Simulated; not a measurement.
## free-standing triangular Co monolayer, spacing 2.65 A: exchange against strain, a fit and a prediction

One exchange coupling of free-standing triangular Co monolayer, spacing 2.65 A was computed for several values of in-plane strain. Fit a simple law to all rows but one, and predict the row left out.

Calculated with an electronic-structure code; PBE; plane-wave spin-polarised DFT, collinear, PAW, exchange couplings from one run's states; PAW set soft_1.

## 1. Starting point

The cell holds 1 atom: 1 Co. Cell: a = 2.650 Å, b = 2.650 Å, c = 14.000 Å, α = 90.0°, β = 90.0°, γ = 120.0°. model lattice. Vacuum lies along c.

## 2. The reference run

Input file input.yaml:

```yaml
crystal:
  lattice:
    - [2.65, 0.0, 0.0]
    - [-1.325, 2.294967, 0.0]
    - [0.0, 0.0, 14.0]
  atoms:
    - { symbol: Co, position: [0.0, 0.0, 0.5], spin: 2.1 }
magnetization:
  spin_polarized: true
kpoints:
  mp_grid: { grid: [20, 20, 1] }
  band_path:
    path:
      - [0.0, 0.0, 0.0]
      - [0.5000000261, -3.49e-08, 0.0]
      - [0.3333333508, 0.333333281, 0.0]
      - [0.0, 0.0, 0.0]
    npoints: 11
hamiltonian:
  xc: pbe
  pseudopotentials: { kind: paw, paw: { folder: soft_1 } }
scf:
  occupations: { method: fermi_dirac, width: 0.05 }
  lower_state_search: "off"
output:
  write_bands: true
  eigenstates:
    nscf_kmesh: { grid: [34, 34, 1] }
    top_band: c18
    exchange_couplings: { magnetic: [{ species: Co }] }
checkpoint:
  read: ground.run
```

Command:

```sh
$ dft run input.yaml --threads 4 --pin off --max-ram 8192MiB --backend cpu --events-out ev --progress --plain --runs-dir out
```

Numbers of over 12 decimals in the logs are rounded to 6 here.

Output:

```text
[...]
k-point 0 ↑: bands = [... 5 lower, -4.2651, -3.9327, -3.9327, -3.3394, -3.3394, -0.9848, 2.6956, 3.7765, ... 1 higher]
  k-point 1 ↑: bands = [... 5 lower, -4.2474, -3.9527, -3.9035, -3.4039, -3.3450, -0.8645, 2.7644, 3.8516, ... 1 higher]
  k-point 2 ↑: bands = [... 5 lower, -4.1953, -4.0069, -3.8179, -3.5668, -3.3614, -0.5325, 2.9710, 4.0763, ... 1 higher]
  k-point 43 ↓: bands = [... 5 lower, -2.4397, -2.2933, -2.0905, -1.4402, 4.0454, 4.9153, 6.1766, 8.1974, ... 1 higher]
[key lines of the parts left out:]
SCF converged after 2 iterations
Magnetization: 2.0433 μB (9.5217 up, 7.4783 down)
Free energy (F): -5124.285242 eV
Fermi energy:    -1.672172 eV
```

Run time: 29 s. Hardware: 4 threads of AMD EPYC 9B45 (Zen 5), shared host; peak memory 1.1 GiB.

The state is ferromagnetic, the couplings are taken by the formula for constrained moments, and E = −Σ J_ij e_i·e_j over ordered pairs of unit vectors. The series follows the Co–Co pairs at 2.65 Å that are the strongest in this run. The other runs scale the plane of the sheet and the atoms with it by 1 + ε, without relaxing, and converge the same order anew.

## 3. The series

| strain ε (%) | J (meV) | mean-field temperature (K) | largest moment (μB) | cheapest rotation on the mesh | gap |
| --- | --- | --- | --- | --- | --- |
| -4 | 31.9 | 1560 | 1.98 | not negative | none |
| -2 | ? | ? | ? | ? | ? |
| -1 | 27.72 | 1320 | 2.09 | not negative | none |
| 0 | 27.25 | 1288 | 2.11 | not negative | none |
| +1 | 26.85 | 1271 | 2.11 | not negative | none |
| +2 | 26.3 | 1251 | 2.12 | not negative | none |
| +4 | 24.85 | 1191 | 2.13 | not negative | none |

The cheapest rotation is the lowest energy of a small turn of the moments; a negative one marks a state that is not the lowest by its couplings. Wanted: J at strain ε = -2 %.

## 4. The fit

J is a net of several terms, and no law is assured; as a first guess try a power of the distance, |J| ∝ d^(−n), a straight line of ln|J| against ln(1 + ε): ln|J| = a + b ln(1 + ε), with n = −b.

| x = ln(1 + ε) | y = ln\|J\| | x − x̄ | y − ȳ | fit |
| --- | --- | --- | --- | --- |
| -0.04082 | 3.463 | -0.0438 | 0.152 | 3.441 |
| -0.01005 | 3.322 | -0.0131 | 0.0117 | 3.349 |
| 0 | 3.305 | -0.00302 | -0.00536 | 3.319 |
| 0.009950 | 3.290 | 0.00693 | -0.0202 | 3.290 |
| 0.01980 | 3.270 | 0.0168 | -0.0408 | 3.260 |
| 0.03922 | 3.213 | 0.0362 | -0.0976 | 3.202 |

With x̄ = 0.003017 and ȳ = 3.310, least squares gives b = Σ(x − x̄)(y − ȳ)/Σ(x − x̄)² = -2.984 and a = ȳ − b x̄ = 3.319. At x = -0.02020 the line gives y = 3.380, so J = 29.4 meV.

## 5. Summary of results

```yaml
j_predicted_by_the_fit: 29.4 meV
j_of_the_withheld_run: 28.6 meV
mean_field_temperature_of_the_withheld_run: 1382 K
largest_moment_of_the_withheld_run: 2.07 μB
its_cheapest_rotation_and_gap: not negative, none
```

**Reading.** The fit predicts 29.4 meV, and the withheld run gave 28.6 meV: a miss of 2.6 %. The line holds the rows used within 3 % of J. The mean exponent is n = 3.0; between neighbouring rows it runs from 1.5 to 4.6. In 7 of the 7 runs the program gave no Tyablikov temperature (low dimensional).

Caveats: Computed site moments are counted inside spheres whose size follows the cell. Atoms were strained with the cell and not relaxed. Temperatures are mean-field values for classical spins, which lie above the model's own transition. Against total energies, these couplings put the other orders at 228 meV («antiferro q=(0,1/2,0) +−», self-consistent 144) a magnetic atom above «ferro +» (free energies at a smearing of 0.05 eV; pairs out to 4.6 Å, the last 1 Å of which moves the sums by up to 10 meV; q in fractions of the reciprocal vectors of the smallest cell). Left out of this account: 1 Monte Carlo run that failed a check (kept pairs that miss the full mean field or do not join the spins in all directions, a cold end out of equilibrium, or a doubtful anisotropy). The program's own search for lower states was off in the run that this rests on.

[Logs and program files are shortened in this print: banners, set-up blocks, solver, clock and traceback lines can be left out without a mark of their own.]

[Logs are printed without paths, hosts, clocks, repeated set-up lines and the standing remarks that a program may print on its own settings, such as how far it seeks lower states.]

[Hosts, paths, dates, database ids (printed as entryN), source tags and the programs' standing remarks are cut or masked in the printed files.]

[Where a cell is said to come from a database of computed structures, the database is the Materials Project.]
